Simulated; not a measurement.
**B on Ca(111): change of the work function**

Aim: the work function of Ca(111) at several coverages of B (fcc site), and the dipole that each adsorbate carries.

Main program and level: unnamed code; plane-wave DFT, PBE, built-in PAW.

Report form: the programs' logs are mostly left out.

### Step 1. The starting structure

The cell holds 4 atoms: 4 Ca. Cell: a = 3.946 Å, b = 3.946 Å, c = 27.665 Å, α = 90.0°, β = 90.0°, γ = 60.0°. Vacuum lies along c.

### Step 2. The clean slab

The bare slab comes first, as the zero from which every change is counted. The two lowest layers are held at bulk places and the upper ones relax. The dipole correction removes the false field that a one-sided slab makes across the periodic vacuum, so each face gets a flat vacuum level of its own.

input.yaml

```yaml
crystal:
  lattice:
    - [3.945655839, 0.0, 0.0]
    - [1.9728279195, 3.4170381912, 0.0]
    - [0.0, 0.0, 27.6648435062]
  atoms:
    - { symbol: Ca, position: [0.0, 0.0, 0.3253226427] }
    - { symbol: Ca, position: [0.3333333333, 0.3333333333, 0.4417742142] }
    - { symbol: Ca, position: [0.6666666667, 0.6666666667, 0.5582257858] }
    - { symbol: Ca, position: [0.0, 0.0, 0.6746773573] }
kpoints:
  mp_grid: { grid: [9, 9, 1] }
hamiltonian:
  xc: pbe
scf:
  occupations: { method: fermi_dirac, width: 0.1 }
  convergence: { dr2_threshold: 1.0e-08 }
efield:
  axis: 3
  dipole_correction: true
  ramp_position: 0.97
  ramp_width: 0.06
relax:
  f_tol: 0.02
  max_steps: 60
  constraints: [{ sites: [0, 1] }]
output:
  write_potential: true
  write_density: true
  volumetric_format: npy
```

The run is started by

```console
$ dft run input.yaml --threads 4 --pin off --max-ram 12288MiB --backend cpu --events-out ev --progress --plain --runs-dir out
```

Run time: 9.6 s. Hardware: 4 threads of Arm Neoverse V1, shared host; peak memory 0.61 GiB; 36 s of CPU time.

The steps of the relaxation:

| step | energy less that of the first step (eV) | largest force component (eV/Å) |
| --- | --- | --- |
| 1 | 0.0000 | 0.1003 |
| 2 | -0.0051 | 0.0592 |
| 3 | -0.0075 | 0.0110 |

Forces are held to the 6 operations that the run works with; a distortion that breaks them can't arise in this run.

The atoms that moved most (Å):

| atom | dx | dy | dz | length |
| --- | --- | --- | --- | --- |
| Ca4 | 0.000 | 0.000 | -0.182 | 0.182 |
| Ca3 | 0.000 | 0.000 | -0.051 | 0.051 |

The relaxed structure:

```xyz
4
Lattice="3.9457 0.0000 0.0000 1.9728 3.4170 0.0000 0.0000 0.0000 27.6648" Properties=species:S:1:pos:R:3
Ca    0.0000    0.0000    9.0000
Ca    1.9728    1.1390   12.2216
Ca    3.9457    2.2780   15.3920
Ca    0.0000    0.0000   18.4828
```

This step gave:

| Quantity | Value |
| --- | --- |
| energy at zero smearing | -7266.6510 eV |
| work function, upper face | 2.954 eV |
| work function, lower face | 2.989 eV |
| dipole along the normal | 0.002591 e·Å |
| step between the vacuum levels | -0.03477 eV |

Running mean over 3.222 Å of the planar mean; the ramp of the sawtooth is left out. The electron's electrostatic potential energy less the Fermi level by z:

| z (Å) | electron's electrostatic potential energy less the Fermi level (eV) |
| --- | --- |
| 4 | 2.98 |
| 5 | 2.93 |
| 6 | 2.62 |
| 7 | 1.03 |
| 8 | -2.32 |
| 9 | -3.06 |
| 10 | -2.89 |
| 11 | -2.82 |
| 12 | -2.82 |
| 13 | -2.89 |
| 14 | -2.99 |
| 15 | -2.83 |
| 16 | -2.92 |
| 17 | -3.30 |
| 18 | -3.07 |
| 19 | -2.92 |
| 20 | -0.746 |
| 21 | 2.14 |
| 22 | 2.81 |
| 23 | 2.93 |
| 24 | 2.95 |

The relaxation took 3 steps and lowered the energy by 0.0075 eV; the largest force on the free atoms ends at 0.011 eV/Å.

The work function of the upper face is 2.95 eV.

### Step 3. Adsorbate added, k-mesh 3×3×1, coverage 0.111 ML

System of this step: Ca36B (B/Ca(111)). The cell holds 37 atoms: 36 Ca and 1 B. Cell: a = 11.837 Å, b = 11.837 Å, c = 28.736 Å, α = 90.0°, β = 90.0°, γ = 60.0°. Vacuum lies along c.

The clean slab as it ended is repeated in the plane and the adsorbate is set on one face; the cell's size fixes the coverage, and the k-mesh shrinks with it to keep the sampling density about even. Adsorbate and upper layers relax, since the dipole depends on the height.

input.yaml

```yaml
crystal:
  lattice:
    - [11.8369675171, 0.0, 0.0]
    - [5.9184837585, 10.2511145735, 0.0]
    - [0.0, 0.0, 28.7360512305]
  atoms:
    - { symbol: Ca, position: [0.0, 0.0, 0.3131954327] }
    - { symbol: Ca, position: [0.1111111111, 0.1111111111, 0.4253059825] }
    - { symbol: Ca, position: [0.2222222222, 0.2222222222, 0.5356340962] }
    - { symbol: Ca, position: [0.0, 0.0, 0.643192597] }
    - { symbol: Ca, position: [0.0, 0.3333333333, 0.3131954327] }
    - { symbol: Ca, position: [0.1111111111, 0.4444444444, 0.4253059825] }
    - { symbol: Ca, position: [0.2222222222, 0.5555555556, 0.5356340962] }
    - { symbol: Ca, position: [0.0, 0.3333333333, 0.643192597] }
[... 25 atom lines left out ...]
    - { symbol: Ca, position: [0.7777777778, 0.7777777778, 0.4253059825] }
    - { symbol: Ca, position: [0.8888888889, 0.8888888889, 0.5356340962] }
    - { symbol: Ca, position: [0.6666666667, 0.6666666667, 0.643192597] }
    - { symbol: B, position: [0.1111111111, 0.1111111111, 0.6868045673] }
kpoints:
  mp_grid: { grid: [3, 3, 1] }
hamiltonian:
  xc: pbe
scf:
  occupations: { method: fermi_dirac, width: 0.1 }
  convergence: { dr2_threshold: 1.0e-08 }
efield:
  axis: 3
  dipole_correction: true
  ramp_position: 0.97
  ramp_width: 0.06
relax:
  f_tol: 0.02
  max_steps: 60
  constraints:
    - { sites: [0, 1, 4, 5, 8, 9, 12, 13, 16, 17, 20, 21, 24, 25, 28, 29, 32, 33] }
output:
  bader: true
  write_potential: true
  write_density: true
  volumetric_format: npy
```

Elapsed: 25 min, on 4 threads; peak memory 9.2 GiB.

The steps of the relaxation:

| step | energy less that of the first step (eV) | largest force component (eV/Å) |
| --- | --- | --- |
| 1 | 0.0000 | 0.5195 |
| 2 | -0.0839 | 0.1810 |
| 3 | -0.1280 | 0.1863 |
| 4 | -0.1811 | 0.2870 |
| 5 | -0.2626 | 0.4684 |
| 6 | -0.3869 | 0.6886 |
| 7 | -0.5622 | 0.9209 |
| 8 | -0.7893 | 1.1259 |
| 9 | -1.0598 | 1.2557 |
| 10 | -1.3528 | 1.2626 |
| 11 | -1.6416 | 1.1091 |
| 12 | -1.8960 | 0.7939 |
| 13 | -2.0473 | 0.3382 |
| 14 | -2.1164 | 0.1293 |
| 15 | -2.1293 | 0.0335 |
| 16 | -2.1296 | 0.0223 |
| 17 | -2.1296 | 0.0048 |

Forces are held to the 6 operations that the run works with; a distortion that breaks them can't arise in this run.

The atoms that moved most (Å):

| atom | dx | dy | dz | length |
| --- | --- | --- | --- | --- |
| B37 | 0.000 | 0.000 | -2.664 | 2.664 |
| Ca3 | -0.080 | -0.046 | 0.092 | 0.130 |
| Ca11 | 0.000 | 0.092 | 0.092 | 0.130 |
| Ca27 | 0.080 | -0.046 | 0.092 | 0.130 |
| Ca16 | -0.053 | 0.031 | -0.029 | 0.068 |
| Ca8 | 0.000 | -0.062 | -0.029 | 0.068 |
| Ca4 | 0.053 | 0.031 | -0.029 | 0.068 |
| Ca32 | -0.028 | 0.016 | 0.032 | 0.045 |

The relaxed structure:

```
Ca B
1.0
    11.83697    0.00000    0.00000
     5.91848   10.25111    0.00000
     0.00000    0.00000   28.73605
Ca B
36 1
Cartesian
  0.0000 0.0000 9.0000
  1.9728 1.1390 12.2216
  3.8661 2.2321 15.4840
  0.0534 0.0308 18.4541
  1.9728 3.4170 9.0000
  3.9457 4.5561 12.2216
  5.9181 5.6953 15.3939
  1.9728 3.3554 18.4541
  3.9457 6.8341 9.0000
  5.9185 7.9731 12.2216
  7.8913 9.2039 15.4840
  3.9454 6.8342 18.4810
  3.9457 0.0000 9.0000
  5.9185 1.1390 12.2216
  7.8913 2.2776 15.3939
  3.8923 0.0308 18.4541
  5.9185 3.4170 9.0000
  7.8913 4.5561 12.2216
  9.8645 5.6953 15.3939
  5.9468 3.4334 18.5143
  7.8913 6.8341 9.0000
  9.8641 7.9731 12.2216
  11.8540 9.1023 15.3771
  7.8913 6.8014 18.5143
  7.8913 0.0000 9.0000
  9.8641 1.1390 12.2216
  11.9165 2.2321 15.4840
  7.8913 -0.0002 18.4810
  9.8641 3.4170 9.0000
  11.8370 4.5561 12.2216
  13.8098 5.7147 15.3771
  9.8359 3.4334 18.5143
  11.8370 6.8341 9.0000
  13.8098 7.9731 12.2216
  15.7656 9.1023 15.3771
  11.8372 6.8342 18.4810
  1.9728 1.1390 17.0719
```

Numbers from this step:

```
energy at zero smearing        : -65555.0993 eV
work function, upper face      : 2.927 eV
work function, lower face      : 2.996 eV
dipole along the normal        : 0.04625 e·Å
step between the vacuum levels : -0.06896 eV
```

Running mean over 3.222 Å of the planar mean; the ramp of the sawtooth is left out. Table of electron's electrostatic potential energy less the Fermi level by z:

| z (Å) | electron's electrostatic potential energy less the Fermi level (eV) |
| --- | --- |
| 4 | 2.99 |
| 5 | 2.94 |
| 6 | 2.63 |
| 7 | 1.04 |
| 8 | -2.31 |
| 9 | -3.05 |
| 10 | -2.89 |
| 11 | -2.82 |
| 12 | -2.82 |
| 13 | -2.86 |
| 14 | -2.89 |
| 15 | -2.80 |
| 16 | -3.05 |
| 17 | -3.49 |
| 18 | -3.20 |
| 19 | -2.93 |
| 20 | -0.761 |
| 21 | 2.10 |
| 22 | 2.78 |
| 23 | 2.90 |
| 24 | 2.92 |
| 25 | 2.93 |

The relaxation took 17 steps and lowered the energy by 2.1 eV; the largest force on the free atoms ends at 0.0048 eV/Å.

The covered face has 2.93 eV, -0.03 eV against the clean one; the bare back face has moved by +0.01 eV, a measure of how thin the slab is. The added atoms end 1.4 Å under the highest substrate atom on average, so this is no overlayer any more.

### Step 4. The covered slab, k-mesh 5×5×1, coverage 0.25 ML

System of this step: Ca16B (B/Ca(111)). The cell holds 17 atoms: 16 Ca and 1 B. Its edges and angles: a = 7.891 Å, b = 7.891 Å, c = 28.736 Å, α = 90.0°, β = 90.0°, γ = 60.0°. Vacuum lies along c.

Another coverage, to see how the dipoles act on each other as their distance changes.

input.yaml

```yaml
crystal:
  lattice:
    - [7.891311678, 0.0, 0.0]
    - [3.945655839, 6.8340763824, 0.0]
    - [0.0, 0.0, 28.7360512305]
  atoms:
    - { symbol: Ca, position: [0.0, 0.0, 0.3131954327] }
    - { symbol: Ca, position: [0.1666666667, 0.1666666667, 0.4253059825] }
    - { symbol: Ca, position: [0.3333333333, 0.3333333333, 0.5356340962] }
    - { symbol: Ca, position: [0.0, 0.0, 0.643192597] }
    - { symbol: Ca, position: [0.0, 0.5, 0.3131954327] }
    - { symbol: Ca, position: [0.1666666667, 0.6666666667, 0.4253059825] }
    - { symbol: Ca, position: [0.3333333333, 0.8333333333, 0.5356340962] }
    - { symbol: Ca, position: [0.0, 0.5, 0.643192597] }
    - { symbol: Ca, position: [0.5, 0.0, 0.3131954327] }
    - { symbol: Ca, position: [0.6666666667, 0.1666666667, 0.4253059825] }
    - { symbol: Ca, position: [0.8333333333, 0.3333333333, 0.5356340962] }
    - { symbol: Ca, position: [0.5, 0.0, 0.643192597] }
    - { symbol: Ca, position: [0.5, 0.5, 0.3131954327] }
    - { symbol: Ca, position: [0.6666666667, 0.6666666667, 0.4253059825] }
    - { symbol: Ca, position: [0.8333333333, 0.8333333333, 0.5356340962] }
    - { symbol: Ca, position: [0.5, 0.5, 0.643192597] }
    - { symbol: B, position: [0.1666666667, 0.1666666667, 0.6868045673] }
kpoints:
  mp_grid: { grid: [5, 5, 1] }
hamiltonian:
  xc: pbe
scf:
  occupations: { method: fermi_dirac, width: 0.1 }
  convergence: { dr2_threshold: 1.0e-08 }
efield:
  axis: 3
  dipole_correction: true
  ramp_position: 0.97
  ramp_width: 0.06
relax:
  f_tol: 0.02
  max_steps: 60
  constraints: [{ sites: [0, 1, 4, 5, 8, 9, 12, 13] }]
output:
  bader: true
  dos: { projected: true, e_range: [-8, 4] }
  write_potential: true
  write_density: true
  volumetric_format: npy
  elf: true
```

Wall time 7.1 min (4 threads); peak memory 3.3 GiB.

Step by step:

| step | energy less that of the first step (eV) | largest force component (eV/Å) |
| --- | --- | --- |
| 1 | 0.0000 | 0.5457 |
| 2 | -0.0743 | 0.1106 |
| 3 | -0.1027 | 0.1456 |
| 4 | -0.1272 | 0.1745 |
| 5 | -0.1735 | 0.3210 |
| 6 | -0.2608 | 0.5348 |
| 7 | -0.4076 | 0.8121 |
| 8 | -0.6212 | 1.0991 |
| 9 | -0.8977 | 1.3286 |
| 10 | -1.2180 | 1.4257 |
| 11 | -1.5608 | 1.3311 |
| 12 | -1.8718 | 1.0394 |
| 13 | -2.0729 | 0.5338 |
| 14 | -2.1495 | 0.0681 |
| 15 | -2.1750 | 0.0206 |
| 16 | -2.1763 | 0.0101 |
| 17 | -2.1762 | 0.0247 |
| 18 | -2.1764 | 0.0035 |

Relaxation step 17 was tried and not accepted.

Forces are held to the 6 operations that the run works with; a distortion that breaks them can't arise in this run.

The atoms that moved most (Å):

| atom | dx | dy | dz | length |
| --- | --- | --- | --- | --- |
| B17 | 0.000 | 0.000 | -2.671 | 2.671 |
| Ca3 | -0.073 | -0.042 | 0.100 | 0.131 |
| Ca11 | 0.073 | -0.042 | 0.100 | 0.131 |
| Ca7 | 0.000 | 0.084 | 0.100 | 0.131 |
| Ca4 | 0.050 | 0.029 | -0.041 | 0.071 |
| Ca12 | -0.050 | 0.029 | -0.041 | 0.071 |
| Ca8 | 0.000 | -0.058 | -0.041 | 0.071 |
| Ca16 | 0.000 | 0.000 | 0.051 | 0.051 |

The relaxed structure:

```cif
data_structure
_symmetry_space_group_name_H-M 'P 1'
_symmetry_Int_Tables_number 1
_cell_length_a 7.8913
_cell_length_b 7.8913
_cell_length_c 28.7361
_cell_angle_alpha 90.000
_cell_angle_beta 90.000
_cell_angle_gamma 60.000
_cell_volume 1549.73
loop_
_atom_site_label
_atom_site_type_symbol
_atom_site_fract_x
_atom_site_fract_y
_atom_site_fract_z
_atom_site_occupancy
Ca1 Ca 0.00000 0.00000 0.31320 1
Ca2 Ca 0.16667 0.16667 0.42531 1
Ca3 Ca 0.32716 0.32716 0.53912 1
Ca4 Ca 0.00421 0.00421 0.64177 1
Ca5 Ca 0.00000 0.50000 0.31320 1
Ca6 Ca 0.16667 0.66667 0.42531 1
Ca7 Ca 0.32716 0.84567 0.53912 1
Ca8 Ca 0.00421 0.49158 0.64177 1
Ca9 Ca 0.50000 0.00000 0.31320 1
Ca10 Ca 0.66667 0.16667 0.42531 1
Ca11 Ca 0.84567 0.32716 0.53912 1
Ca12 Ca 0.49158 0.00421 0.64177 1
Ca13 Ca 0.50000 0.50000 0.31320 1
Ca14 Ca 0.66667 0.66667 0.42531 1
Ca15 Ca 0.83333 0.83333 0.53451 1
Ca16 Ca 0.50000 0.50000 0.64497 1
B17 B 0.16667 0.16667 0.59385 1
```

Numbers from this step:

```
energy at zero smearing        : -29221.9251 eV
work function, upper face      : 2.874 eV
work function, lower face      : 3.007 eV
dipole along the normal        : 0.03949 e·Å
step between the vacuum levels : -0.1325 eV
```

The density of states has structure finer than the step of the table below, so its rows give means over 0.2 eV, whole bins alone (the curve runs from -8 to 0.51 eV). Peaks (eV: height): -5.65: 60.2, -2.74: 32.2, -0.54: 29.8, -0.42: 54.0, 0.24: 66.9, 0.33: 50.1, 0.42: 44.4.

Table of density of states by energy, zero at the Fermi level; means over each step:

| energy (eV) | density of states (states/eV a cell) |
| --- | --- |
| -6.0 | 0 |
| -5.8 | 1.34 |
| -5.6 | 11.9 |
| -5.4 | 0 |
| -5.2 | 0 |
| -5.0 | 0 |
| -4.8 | 0 |
| -4.6 | 0 |
| -4.4 | 0 |
| -4.2 | 0 |
| -4.0 | 0 |
| -3.8 | 0 |
| -3.6 | 1.42 |
| -3.4 | 2.22 |
| -3.2 | 3.06 |
| -3.0 | 3.06 |
| -2.8 | 9.97 |
| -2.6 | 0.0551 |
| -2.4 | 8.73 |
| -2.2 | 5.78 |
| -2.0 | 7.16 |
| -1.8 | 12.2 |
| -1.6 | 10.4 |
| -1.4 | 8.09 |
| -1.2 | 13.7 |
| -1.0 | 13.4 |
| -0.8 | 9.82 |
| -0.6 | 11.4 |
| -0.4 | 20.2 |
| -0.2 | 12.1 |
| 0.0 | 21.6 |
| 0.2 | 28.1 |
| 0.4 | 26.7 |

Projected DOS per atom over height of the atomic layer and energy from the Fermi level. Layers: Ca4 Ca4 Ca4 B Ca4 from below.

Ten even steps from '_' (0.0 states/eV) to '@' (2.8 states/eV), each cell a mean:
```
______--..
____..++__
::::..##..
......==..
::::..++..
::....%%..
..........
....__....
..__......
__..______
__________
__________
__________
__________
__________
______@@__
______::__
__________
__________
__________
__________
__________
```
Columns: height of the atomic layer (Å) from 9 to 18.5 (not evenly spaced); rows upwards: energy from the Fermi level (eV) from -7.96 to 0.445.

Valence density in the ca plane at fractional y = 0.167, with atoms of Ca and B within 0.2 Å of it. It is the smooth field of the valence electrons, not physical close to the nuclei.

Ten steps, logarithmic in the rise over the least value, from '0' (0.0 e/Å³) to '9' (6.4 e/Å³), each cell a mean:
```
12221111111111111112222222222210000000000000
12221111111111111112321111123210000000000000
12221111111111111112221111122210000000000000
11111111112221111111111111111110000000000000
11111111135653111111111111111110000000000000
11111111268885211111111111111110000000000000
11111111379996311111111111111110000000000000
11111111369986211111111111111110000000000000
11111111247764211111111111111110000000000000
11111111123332111111111111111110000000000000
11211111111111111111111111112110000000000000
12221111111111111112221111122210000000000000
12221111111111111112322111222210000000000000
11211111111111111112222222222210000000000000
11111111123432111111222333322110000000000000
11111111247764211111123444432110000000000000
11111111369986211111224444432110000000000000
11111111379996311111234444432110000000000000
11111111268875211111223454432110000000000000
11111111135553111111123344322110000000000000
11111111112221111111222233222110000000000000
```
Columns run along c (16.0 Å, from fractional 0.29 to 0.84 of the cell), rows up along a (7.9 Å). Atoms in or near the plane, at fractional coordinates: Ca at (0.43, 0.17), Ca at (0.43, 0.67), B at (0.59, 0.17).

ELF in the ca plane at fractional y = 0.167, with atoms of Ca and B within 0.2 Å of it. It is the smooth field of the valence electrons, not physical close to the nuclei.

Ten even steps from '0' (0.00) to '9' (0.85), each cell a mean:
```
01110246532124564101111464111100122110000000
01110146654446664101210132012100122210000000
00100245532123564101100121001000233210000000
11011354211111255310001232100012444310000000
43233542036752125532224555432345665321000000
77666531279996114655567777777778875321000000
98877630399998214667778888888999875421000000
88776630289998214666677788888888875321000000
65445541159984125544345666654567765321000000
21112443113321145421012344211123554311000000
00101245310012455200000121001001243210000000
01110146653345664101110121011100123210000000
01110146643345664101211243111100122110000000
00001255311012454100112576311000122100000000
21112453113421134210126899742111222100000000
65445541158984114322468888986544432100000000
88776631289998213434689623898776542100000000
88877630399998203445789402798876542100000000
76666641279996113433589756887655432100000000
43233542026752024311248999864323332100000000
11111354201101244100014788521001222100000000
```
Columns run along c (16.0 Å, from fractional 0.29 to 0.84 of the cell), rows up along a (7.9 Å). Atoms in or near the plane, at fractional coordinates: Ca at (0.43, 0.17), Ca at (0.43, 0.67), B at (0.59, 0.17).

Electrostatic potential energy in the ca plane at fractional y = 0.167, with atoms of Ca and B within 0.2 Å of it. With pseudopotentials it is smooth inside the atoms' cores, unlike the true potential.

Values in eV, 11 rows by 16 columns, each cell a mean:
```
 -4  -2   2   2   1   3  -1  -5   1   0  -5   0   3   3   4   4
 -2  -1   2   0  -1   2   0  -3   1   0  -3   0   3   3   4   4
  1   2   1 -13 -19  -1   2   1   3   3   1   2   3   4   4   4
  3   3   0 -25 -31  -3   3   3   4   4   3   3   3   4   4   4
  1   2   1 -14 -20  -1   2   2   3   3   1   2   3   4   4   4
 -2  -1   2   0  -1   2   0  -3   1   0  -3   0   3   3   4   4
 -4  -2   2   2   2   3  -1  -5   1   0  -5   0   3   3   4   4
  0   0   2  -4  -7   1   1  -1   1   1   0   1   3   3   3   4
  2   3   1 -22 -29  -3   2   3 -15 -16   3   3   3   3   3   4
  2   3   1 -22 -29  -3   2   3 -16 -17   3   3   3   3   3   4
  0   0   2  -5  -8   1   1   0   1   0   0   1   3   3   3   4
```
Columns run along c (16.0 Å, from fractional 0.29 to 0.84 of the cell; values clipped at the 3rd and 97th percentile), rows up along a (7.9 Å). Atoms in or near the plane, at fractional coordinates: Ca at (0.43, 0.17), Ca at (0.43, 0.67), B at (0.59, 0.17).

The relaxation took 18 steps and lowered the energy by 2.2 eV; the largest force on the free atoms ends at 0.0035 eV/Å.

By hand: a sheet of dipoles makes a step −p/(ε₀A) in the electron's potential. With e/ε₀ = 180.95 V·Å, p = 0.03949 e·Å and A = 53.93 Å², that is −180.95 × (0.03949) / 53.93 = -0.133 eV, and the two vacuum levels of the run differ by -0.133 eV.

The covered face has 2.87 eV, -0.08 eV against the clean one; the bare back face has moved by +0.02 eV, a measure of how thin the slab is. The added atoms end 1.5 Å under the highest substrate atom on average, so this is no overlayer any more.

[end of part 1 of 3]

[Logs are printed without paths, hosts, clocks, repeated set-up lines and the standing remarks that a program may print on its own settings, such as how far it seeks lower states.]

[Hosts, paths, dates, database ids (printed as entryN), source tags and the programs' standing remarks are cut or masked in the printed files.]

[Maps of the electrostatic potential energy from the program leave out the sawtooth potential of an applied field or a dipole correction, so their vacuum need not be flat; planar profiles and work functions include it.]

[The density of states shown here was stored with 400 of the rows of the run's finer table, so its peaks can read low, often by over a quarter, or be missed, and its means over a window can be off by a tenth or more.]
